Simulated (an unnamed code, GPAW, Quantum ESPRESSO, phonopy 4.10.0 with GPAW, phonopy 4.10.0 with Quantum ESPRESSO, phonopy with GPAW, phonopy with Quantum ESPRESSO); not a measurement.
# SrLi (Pm-3m): converging finite-displacement phonons

Aim: how the phonons of SrLi (Pm-3m) from displaced cells move with one setting.

Method: DFT LDA, plane waves, GBRV ultrasoft pseudopotentials (first level), in Quantum ESPRESSO 7.5.

The structure was built from a prototype and need not be the compound's stable phase.

## 1. Set-up

It takes space group Pm-3m (No. 221, cubic). Conventional cell: a = 4.164 Å, b = 4.164 Å, c = 4.164 Å, α = 90.00°, β = 90.00°, γ = 90.00°. Nearest to Li lie 8 Sr at 3.61 Å. Sr has 8 Li at 3.61 Å nearest. Farther neighbours are not listed.

## 2. A first look

A cheap run with smearing and empty bands tells whether the crystal has a gap, which sets the smearing width and the k meshes later on.

This step: DFT PBEsol, scalar-relativistic, plane waves, PAW; PAW set soft_1 (unnamed code).

Contents of input.yaml:

```yaml
crystal:
  lattice:
    - [4.16401609, 0.0, 0.0]
    - [0.0, 4.16401609, 0.0]
    - [0.0, 0.0, 4.16401609]
  atoms:
    - { symbol: Li, position: [0.0, 0.0, 0.0] }
    - { symbol: Sr, position: [0.5, 0.5, 0.5] }
kpoints:
  mp_grid: { grid: [4, 4, 4] }
hamiltonian:
  xc: pbesol
  pseudopotentials: { kind: paw, paw: { folder: soft_1 }, xc_functional: pbe }
scf:
  occupations: { method: gaussian, width: 0.1 }
output:
  forces: true
  stress: true
  eigenvalues: true
```

The run is started by

```bash
> dft run input.yaml --threads 4 --pin off --max-ram 9216MiB --backend cpu --events-out ev --progress --plain --runs-dir out
```

Numbers of over 12 decimals in the logs are rounded to 6 here.

Log:

```text
Engine: dft, aarch64-unknown-linux-gnu
Pseudopotentials: kind: paw
Pseudopotential: Li, paw, valence charge 3, recommended cutoff 420 eV (normal), soft_1/Li.paw
Pseudopotential: Sr, paw, valence charge 10, recommended cutoff 420 eV (normal), soft_1/Sr.paw
Functional definition: PBEsol
  exchange = pbesol_x
  correlation = pbesol_c
Crystal: 2 atoms, lattice volume = 72.200 Å³
Basis set: ecut = 420 eV, 1365 PW (Γ), exchange–correlation on 60×60×60 points (8 copies of the dense FFT grid, shifted against one another)
Bands: 11, of which v1, the nominal top of the filled ones, is band 7 counted from 1 (6 counted from 0)
Symmetry: 48 space group operations
Space group: Pm-3m (ITA 221), of the structure as read, at distance tolerance 4.2e-5 Å
k-points: 10 of 64
Non-local potential: Li, projectors of the file, l = 0: 3, l = 1: 2, l = 2: 1
Non-local potential: Sr, projectors of the file, l = 0: 3, l = 1: 2, l = 2: 2
[...]
E_ewald      = -617.933263
  E_core_change = 0.134348  (= ΣΔE_core)
  E_smearing   = -0.008447  (= −TS)
  E_closure    = 0.000000  (closes the sum)
  Σ components = -3695.289556   (vs F -3695.289556, Δ=0.00e0)
--- Forces (eV/Å), atoms counted from 1 ---
  atom   1  Li    -0.00000000     0.00000000    -0.00000000
  atom   2  Sr    -0.00000000    -0.00000000     0.00000000
  max |Σ_I F_I| component: 2.12e-30 eV/Å
--- Stress (GPa, compression-positive) ---
       -0.142634       0.000000       0.000000
        0.000000      -0.142634       0.000000
        0.000000       0.000000      -0.142634
  P = ⅓ Tr σ = -0.1426 GPa (-1.426 kbar)
--- Band table (eV; the first three rows and the last of 10) ---
  k-point 0: bands = [... 3 lower, -14.0992, -14.0992, 0.4790, 5.0691, 5.0691, 8.2114, 8.2114, 8.2114]
  k-point 1: bands = [... 3 lower, -14.0929, -14.0929, 1.0649, 4.4664, 5.3464, 7.0225, 7.0225, 8.2711]
  k-point 2: bands = [... 3 lower, -14.0866, -14.0866, 2.1924, 3.1185, 5.6994, 6.4890, 6.4890, 8.8342]
  k-point 9: bands = [... 3 lower, -14.2057, -14.2057, 3.9713, 3.9713, 3.9713, 7.6622, 7.6622, 7.6622]
[key lines of the parts left out:]
SCF converged after 6 iterations
Free energy (F): -3695.289556 eV
Fermi energy:    4.199572 eV
```

It took 0.41 s on 4 threads of Arm Neoverse V1, shared host; peak memory 0.28 GiB; 1 s of CPU time.

Numbers from this step:

```
pressure          : -0.1426 GPa
volume per atom   : 36.10 Å³
gap on the k-mesh : 0 eV
```

No gap opens on this mesh, so smearing is kept; the start stands at -0.14 GPa.

## 3. Relaxing the cell, Quantum ESPRESSO LDA

A level has its own equilibrium cell, which is sought here; levels that aren't relaxed below take the first one's cell. Plane waves with GBRV ultrasoft potentials: the basis doesn't move with the atoms and converges with the cutoff.

This step: DFT LDA, plane waves, GBRV ultrasoft pseudopotentials (Quantum ESPRESSO 7.5).

Contents of relax.py:

```python
import os
import numpy as np
from ase.io import read, write
from ase.calculators.espresso import Espresso, EspressoProfile
from ase.constraints import FixSymmetry
from ase.optimize import BFGS
from ase.filters import FrechetCellFilter

def calculator(label):
    return Espresso(profile=EspressoProfile(command='mpirun -n 4 pw.x -nk 4', pseudo_dir=os.path.abspath('pseudo')), directory=label,
                    pseudopotentials={'Li': 'Li.upf', 'Sr': 'Sr.upf'}, kpts=(10, 10, 10),
                    input_data=dict(ecutwfc=61.0, ecutrho=366.0, occupations='smearing', smearing='fd', degauss=0.00735, conv_thr=1e-10,
                                    mixing_beta=0.7, electron_maxstep=200, tprnfor=True, tstress=True, disk_io='none'))

atoms = read('POSCAR')
atoms.set_constraint(FixSymmetry(atoms, symprec=1e-3))
atoms.calc = calculator('relax')
opt = BFGS(FrechetCellFilter(atoms), trajectory='relax.traj')
if not opt.run(fmax=0.002, steps=80):
    raise RuntimeError('relaxation not converged')
print('cell', atoms.cell.cellpar().round(4), 'volume per atom', round(atoms.get_volume() / len(atoms), 4))
```

Contents of POSCAR:

```
Li Sr
 1.0000000000000000
     4.1640160899999996    0.0000000000000000    0.0000000000000000
     0.0000000000000000    4.1640160899999996    0.0000000000000000
     0.0000000000000000    0.0000000000000000    4.1640160899999996
 Li  Sr 
   1   1
Direct
  0.0000000000000000  0.0000000000000000  0.0000000000000000
  0.5000000000000000  0.5000000000000000  0.5000000000000000
```

The run is started by

```bash
> python relax.py
```

Log:

```text
[clock times left out]
Step          Energy          fmax
BFGS:    0    -1149.689892        0.137918
BFGS:    1    -1149.690680        0.129349
BFGS:    2    -1149.696028        0.006384
BFGS:    3    -1149.696064        0.000063
cell [ 4.1014  4.1014  4.1014 90.     90.     90.    ] volume per atom 34.4955
```

Hardware: 4 MPI ranks.

The steps of the relaxation:

```csv
step,energy less that of the first step (eV),volume (Å³)
1,0.0000,72.20
2,-0.0008,71.99
3,-0.0061,68.85
4,-0.0062,68.99
```

```csv
"conventional cell, symmetrised",before,after,change
a (Å),4.164,4.101,-1.5 %
b (Å),4.164,4.101,-1.5 %
c (Å),4.164,4.101,-1.5 %
volume (Å³/atom),36.10,34.50,-4.4 %
```

The relaxed structure:

```xyz
2
Lattice="4.1014 0.0000 0.0000 0.0000 4.1014 0.0000 0.0000 0.0000 4.1014" Properties=species:S:1:pos:R:3 pbc="T T T"
Li    0.0000    0.0000    0.0000
Sr    2.0507    2.0507    2.0507
```

Worked out from the results:

```yaml
volume_per_atom: 34.50 Å³
```

The cutoff is raised for this step, since the stress converges more slowly than the forces and a low one would shrink the cell.

## 4. Forces on displaced atoms, Quantum ESPRESSO LDA (own cell)

At the zone centre all cells move alike, so single atoms of the unit cell are moved, by 0.02 Å along the few directions that symmetry leaves unlike. A plane-wave run of another program serves as the yardstick of the series.

Contents of forces.py:

```python
import os
import numpy as np
from ase.io import read, write
from ase.calculators.espresso import Espresso, EspressoProfile
from glob import glob

def calculator(label):
    return Espresso(profile=EspressoProfile(command='mpirun -n 4 pw.x -nk 4', pseudo_dir=os.path.abspath('pseudo')), directory=label,
                    pseudopotentials={'Li': 'Li.upf', 'Sr': 'Sr.upf'}, kpts=(10, 10, 10),
                    input_data=dict(ecutwfc=45.0, ecutrho=270.0, occupations='smearing', smearing='fd', degauss=0.00735, conv_thr=1e-10,
                                    mixing_beta=0.7, electron_maxstep=200, tprnfor=True, tstress=False, disk_io='none'))

forces = []
for name in sorted(glob('POSCAR-*')):
    atoms = read(name, format='vasp')
    atoms.calc = calculator(name.replace('POSCAR', 'disp'))
    forces.append(atoms.get_forces())
    print(name, 'energy', round(atoms.get_potential_energy(), 6), 'eV  largest force', round(float(abs(forces[-1]).max()), 5), 'eV/A', flush=True)
np.save('forces.npy', np.array(forces))
```

Contents of POSCAR:

```
Li Sr
 1.0000000000000000
     4.1013865999999970    0.0000000000000000    0.0000000000000000
     0.0000000000000000    4.1013865999999970    0.0000000000000000
     0.0000000000000000    0.0000000000000000    4.1013865999999970
 Li  Sr 
   1   1
Direct
  0.0000000000000000  0.0000000000000000  0.0000000000000000
  0.5000000000000000  0.5000000000000000  0.5000000000000000
```

Contents of displace.py:

```python
import phonopy
from phonopy.interface.calculator import read_crystal_structure, write_supercells_with_displacements

cell, info = read_crystal_structure('POSCAR', interface_mode='vasp')
ph = phonopy.Phonopy(cell, supercell_matrix=[1, 1, 1], primitive_matrix='P')
ph.generate_displacements(distance=0.02)
write_supercells_with_displacements('vasp', ph.supercell, ph.supercells_with_displacements)
ph.save('phonopy_disp.yaml')
print(len(ph.supercells_with_displacements), 'displaced supercells of', len(ph.supercell), 'atoms')
```

The run is started by

```bash
> python displace.py
> python forces.py
```

Log:

```text
POSCAR-001 energy -1149.695408 eV  largest force 0.02724 eV/A
POSCAR-002 energy -1149.695352 eV  largest force 0.02733 eV/A
```

The largest force component is 0.027 eV/Å. The forces are taken at 45 Ry, well under the cutoff of the relaxation, so they carry a larger basis error.

## 5. From forces to phonons, Quantum ESPRESSO LDA (own cell)

Forces over shifts give the constants, symmetry fills in the rest, and the drift of the forces is removed so that the acoustic modes vanish at Γ.

Contents of phonons.py:

```python
import numpy as np
import phonopy

ph = phonopy.load('phonopy_disp.yaml', produce_fc=False, is_nac=False)
f = np.load('forces.npy')
ph.forces = f - f.mean(axis=1, keepdims=True)
ph.produce_force_constants()
ph.symmetrize_force_constants()
ph.run_qpoints([[0, 0, 0]])
print('THz', np.round(ph.qpoints.frequencies[0], 3))
ph.set_irreps([0, 0, 0], degeneracy_tolerance=0.05)
ph.show_irreps()
```

The run is started by

```bash
> python phonons.py
```

Log:

```text
THz [0.  0.  0.  7.2 7.2 7.2]

-------------------------------
  Irreducible representations
-------------------------------
q-point: [0. 0. 0.]
Point group: m-3m
Point group at q-point: m-3m

Original rotation matrices:

     1         2         3         4         5         6
 --------  --------  --------  --------  --------  --------
  1  0  0  -1  0  0   0 -1  0   0  1  0  -1  0  0   1  0  0
  0  1  0   0 -1  0   1  0  0  -1  0  0   0 -1  0   0  1  0
  0  0  1   0  0 -1   0  0  1   0  0 -1   0  0  1   0  0 -1

     7         8         9        10        11        12
 --------  --------  --------  --------  --------  --------
  0  1  0   0 -1  0   1  0  0  -1  0  0   0 -1  0   0  1  0
 -1  0  0   1  0  0   0 -1  0   0  1  0  -1  0  0   1  0  0
  0  0  1   0  0 -1   0  0 -1   0  0  1   0  0 -1   0  0  1

    13        14        15        16        17        18
 --------  --------  --------  --------  --------  --------
 -1  0  0   1  0  0   0  1  0   0 -1  0   0  0  1   0  0 -1
  0  1  0   0 -1  0   1  0  0  -1  0  0   1  0  0  -1  0  0
  0  0 -1   0  0  1   0  0 -1   0  0  1   0  1  0   0 -1  0

    19        20        21        22        23        24
 --------  --------  --------  --------  --------  --------
  0  0  1   0  0 -1   0  0  1   0  0 -1   0  0  1   0  0 -1
  0 -1  0   0  1  0  -1  0  0   1  0  0   0  1  0   0 -1  0
  1  0  0  -1  0  0   0 -1  0   0  1  0  -1  0  0   1  0  0

    25        26        27        28        29        30
 --------  --------  --------  --------  --------  --------
  0  0 -1   0  0  1   0  0 -1   0  0  1   0  0 -1   0  0  1
  1  0  0  -1  0  0   0 -1  0   0  1  0  -1  0  0   1  0  0
  0 -1  0   0  1  0  -1  0  0   1  0  0   0  1  0   0 -1  0

    31        32        33        34        35        36
 --------  --------  --------  --------  --------  --------
  0  0 -1   0  0  1   0  1  0   0 -1  0   1  0  0  -1  0  0
[...]
37        38        39        40        41        42
 --------  --------  --------  --------  --------  --------
[...]
43        44        45        46        47        48
 --------  --------  --------  --------  --------  --------
[...]
Transformation matrix:

 1.000  0.000  0.000
 0.000  1.000  0.000
 0.000  0.000  1.000

Rotation matrices after transformation matrix:

     E         i        C4        S4       C4^2       sgh
 --------  --------  --------  --------  --------  --------
[...]
C4        S4       C4^2       sgh       C2        sgd
 --------  --------  --------  --------  --------  --------
[...]
C4^2       sgh       C2        sgd       C3        S6
 --------  --------  --------  --------  --------  --------
[...]
C2        sgd       C3        S6        C4        S4
 --------  --------  --------  --------  --------  --------
[...]
C3        S6        C2        sgd       C3        S6
 --------  --------  --------  --------  --------  --------
[...]
C4        S4        C3        S6        C4        S4
 --------  --------  --------  --------  --------  --------
[...]
0  1  0   0 -1  0   0  0  1   0  0 -1   0  0  1   0  0 -1
  1  0  0  -1  0  0   1  0  0  -1  0  0   0 -1  0   0  1  0

    C3        S6        C2        sgd       C3        S6
 --------  --------  --------  --------  --------  --------
  0 -1  0   0  1  0  -1  0  0   1  0  0   0 -1  0   0  1  0
  0  0  1   0  0 -1   0  0  1   0  0 -1   0  0 -1   0  0  1
 -1  0  0   1  0  0   0  1  0   0 -1  0   1  0  0  -1  0  0

    C2        sgd       C3        S6        C4        S4
 --------  --------  --------  --------  --------  --------
 -1  0  0   1  0  0   0  1  0   0 -1  0   1  0  0  -1  0  0
  0  0 -1   0  0  1   0  0 -1   0  0  1   0  0 -1   0  0  1
  0 -1  0   0  1  0  -1  0  0   1  0  0   0  1  0   0 -1  0

Character table:

  1 (  -0.000): T1u
    ( 3,   0.0) ( 3, 180.0) ( 1,   0.0) ( 1, 180.0) ( 1, 180.0) ( 1,   0.0)
    ( 1,   0.0) ( 1, 180.0) ( 1, 180.0) ( 1,   0.0) ( 1, 180.0) ( 1,   0.0)
    ( 1, 180.0) ( 1,   0.0) ( 1, 180.0) ( 1,   0.0) ( 0,   0.0) ( 0,   0.0)
    ( 1, 180.0) ( 1,   0.0) ( 0,   0.0) ( 0,   0.0) ( 1,   0.0) ( 1, 180.0)
    ( 0,   0.0) ( 0,   0.0) ( 1, 180.0) ( 1,   0.0) ( 0,   0.0) ( 0,   0.0)
    ( 1,   0.0) ( 1, 180.0) ( 0,   0.0) ( 0,   0.0) ( 1,   0.0) ( 1, 180.0)
    ( 0,   0.0) ( 0,   0.0) ( 1, 180.0) ( 1,   0.0) ( 0,   0.0) ( 0,   0.0)
    ( 1, 180.0) ( 1,   0.0) ( 0,   0.0) ( 0,   0.0) ( 1,   0.0) ( 1, 180.0)

  4 (   7.200): T1u
    ( 3,   0.0) ( 3, 180.0) ( 1,   0.0) ( 1, 180.0) ( 1, 180.0) ( 1,   0.0)
    ( 1,   0.0) ( 1, 180.0) ( 1, 180.0) ( 1,   0.0) ( 1, 180.0) ( 1,   0.0)
    ( 1, 180.0) ( 1,   0.0) ( 1, 180.0) ( 1,   0.0) ( 0,   0.0) ( 0,   0.0)
    ( 1, 180.0) ( 1,   0.0) ( 0,   0.0) ( 0,   0.0) ( 1,   0.0) ( 1, 180.0)
    ( 0,   0.0) ( 0,   0.0) ( 1, 180.0) ( 1,   0.0) ( 0,   0.0) ( 0,   0.0)
    ( 1,   0.0) ( 1, 180.0) ( 0,   0.0) ( 0,   0.0) ( 1,   0.0) ( 1, 180.0)
    ( 0,   0.0) ( 0,   0.0) ( 1, 180.0) ( 1,   0.0) ( 0,   0.0) ( 0,   0.0)
    ( 1, 180.0) ( 1,   0.0) ( 0,   0.0) ( 0,   0.0) ( 1,   0.0) ( 1, 180.0)
```

Worked out from the results:

* highest optical zone-centre mode (no LO-TO term): 240.2 cm⁻¹
* lowest optical zone-centre mode: 240.2 cm⁻¹

No LO-TO term; unit eigenvectors of the mass-weighted matrix. The modes at Γ (shares of kinetic energy by element, %):

```csv
mode,frequency (cm⁻¹),symmetry,Li %,Sr %
1,0.0,T1u,7,93
2,0.0,T1u,7,93
3,0.0,T1u,7,93
4,240.2,T1u,93,7
5,240.2,T1u,93,7
6,240.2,T1u,93,7
```

Displacements in mode 5 (240.2 cm⁻¹), the largest set to 1:
```
Li1  0.00  0.00  1.00
Sr2  0.00  0.00 -0.08
```

The lowest optical mode at Γ lies at 240 cm⁻¹.

## 6. Displaced cells, shift 0.02 Å

A small shift can drown in the noise of the forces and a large one picks up anharmonic terms, so the shift is scanned. Plane waves don't move with the atoms and converge with the cutoff; the PAW setups add fixed atomic parts.

This step: DFT LDA, scalar-relativistic, plane waves, GPAW PAW setups (GPAW 26.7.0).

Contents of forces.py:

```python
import os
import numpy as np
from ase.io import read, write
from gpaw import GPAW, PW, FermiDirac
from glob import glob
from ase.parallel import parprint, world

def calculator(label):
    return GPAW(mode=PW(650), xc='LDA', kpts={'size': (10, 10, 10), 'gamma': True}, occupations=FermiDirac(0.1),
                convergence={'forces': 1e-4, 'density': 1e-7}, maxiter=200, txt=label + '.txt')

forces = []
for name in sorted(glob('POSCAR-*')):
    atoms = read(name, format='vasp')
    atoms.calc = calculator(name.replace('POSCAR', 'disp'))
    forces.append(atoms.get_forces())
    parprint(name, 'energy', round(atoms.get_potential_energy(), 6), 'eV  largest force', round(float(abs(forces[-1]).max()), 5), 'eV/A', flush=True)
if world.rank == 0:
    np.save('forces.npy', np.array(forces))
```

POSCAR is that of step 4.

displace.py is that of step 4.

The run is started by

```bash
> python displace.py
> mpirun -n 4 gpaw python forces.py
```

Log:

```text
POSCAR-001 energy -3.925924 eV  largest force 0.02743 eV/A
POSCAR-002 energy -3.925924 eV  largest force 0.02743 eV/A
```

The largest force component is 0.027 eV/Å.

## 7. From forces to phonons, shift 0.02 Å

phonons.py is that of step 5.

The run is started by

```bash
> python phonons.py
```

Log:

```text
THz [0.    0.    0.    7.219 7.219 7.219]

-------------------------------
  Irreducible representations
-------------------------------
q-point: [0. 0. 0.]
Point group: m-3m
Point group at q-point: m-3m

Original rotation matrices:

     1         2         3         4         5         6
 --------  --------  --------  --------  --------  --------
  1  0  0  -1  0  0   0 -1  0   0  1  0  -1  0  0   1  0  0
  0  1  0   0 -1  0   1  0  0  -1  0  0   0 -1  0   0  1  0
  0  0  1   0  0 -1   0  0  1   0  0 -1   0  0  1   0  0 -1

     7         8         9        10        11        12
 --------  --------  --------  --------  --------  --------
[...]
13        14        15        16        17        18
 --------  --------  --------  --------  --------  --------
[...]
37        38        39        40        41        42
[...]
43        44        45        46        47        48
[...]
Transformation matrix:

 1.000  0.000  0.000
 0.000  1.000  0.000
 0.000  0.000  1.000

Rotation matrices after transformation matrix:

[...]
C4        S4       C4^2       sgh       C2        sgd
[...]
C4^2       sgh       C2        sgd       C3        S6
[...]
C2        sgd       C3        S6        C4        S4
[...]
C3        S6        C2        sgd       C3        S6
[...]
C4        S4        C3        S6        C4        S4
[...]
C3        S6        C2        sgd       C3        S6
 --------  --------  --------  --------  --------  --------
[...]
C2        sgd       C3        S6        C4        S4
 --------  --------  --------  --------  --------  --------
[...]
0  0 -1   0  0  1   0  0 -1   0  0  1   0  0 -1   0  0  1
  0 -1  0   0  1  0  -1  0  0   1  0  0   0  1  0   0 -1  0

Character table:

  1 (  -0.000): T1u
    ( 3,   0.0) ( 3, 180.0) ( 1,   0.0) ( 1, 180.0) ( 1, 180.0) ( 1,   0.0)
    ( 1,   0.0) ( 1, 180.0) ( 1, 180.0) ( 1,   0.0) ( 1, 180.0) ( 1,   0.0)
    ( 1, 180.0) ( 1,   0.0) ( 1, 180.0) ( 1,   0.0) ( 0,   0.0) ( 0,   0.0)
[...]
4 (   7.219): T1u
[...]
( 0,   0.0) ( 0,   0.0) ( 1, 180.0) ( 1,   0.0) ( 0,   0.0) ( 0,   0.0)
    ( 1, 180.0) ( 1,   0.0) ( 0,   0.0) ( 0,   0.0) ( 1,   0.0) ( 1, 180.0)
```

The highest optical mode goes from 240.2 cm⁻¹ in the first run to 240.8 cm⁻¹ in the same cell.

## 8. The two compared: Quantum ESPRESSO LDA GBRV ultrasoft 45 (own cell) and GPAW LDA 650, shift 0.02 A

Modes are matched by rank at each shared wavevector, so modes of unlike symmetry can be paired where their order differs.

Worked out from the results:

```
root-mean-square difference : 0.63 cm⁻¹
largest difference          : 0.63 cm⁻¹
```

Mode numbers are those of the first run; the acoustic modes at Γ are left out. Frequencies side by side, by row:

```csv
q (reciprocal lattice),mode,Quantum ESPRESSO LDA GBRV ultrasoft 45 (own cell) (cm⁻¹),"GPAW LDA 650, shift 0.02 A (cm⁻¹)"
0 0 0,4,240.2,240.8
0 0 0,5,240.2,240.8
0 0 0,6,240.2,240.8
```

The largest difference on the solved modes is 0.63 cm⁻¹, 0.26 % of the first level's highest frequency.

## 9. Forces on displaced atoms, shift 0.001 Å

forces.py is that of step 6.

POSCAR is that of step 6.

Changes to displace.py since step 6:

```diff
@@ -5,3 +5,3 @@
 ph = phonopy.Phonopy(cell, supercell_matrix=[1, 1, 1], primitive_matrix='P')
-ph.generate_displacements(distance=0.02)
+ph.generate_displacements(distance=0.001)
 write_supercells_with_displacements('vasp', ph.supercell, ph.supercells_with_displacements)
```

The run is started by

```bash
> python displace.py
> mpirun -n 4 gpaw python forces.py
```

Log:

```text
POSCAR-001 energy -3.926198 eV  largest force 0.00137 eV/A
POSCAR-002 energy -3.926198 eV  largest force 0.00137 eV/A
```

The largest force component is 0.0014 eV/Å; forces this small want a tight SCF.

[end of part 1 of 3]

[Host names and launcher messages were left out of these logs when they were recorded.]

[Logs are printed without paths, hosts, clocks, repeated set-up lines and the standing remarks that a program may print on its own settings, such as how far it seeks lower states.]

[Hosts, paths, dates, database ids (printed as entryN), source tags and the programs' standing remarks are cut or masked in the printed files.]
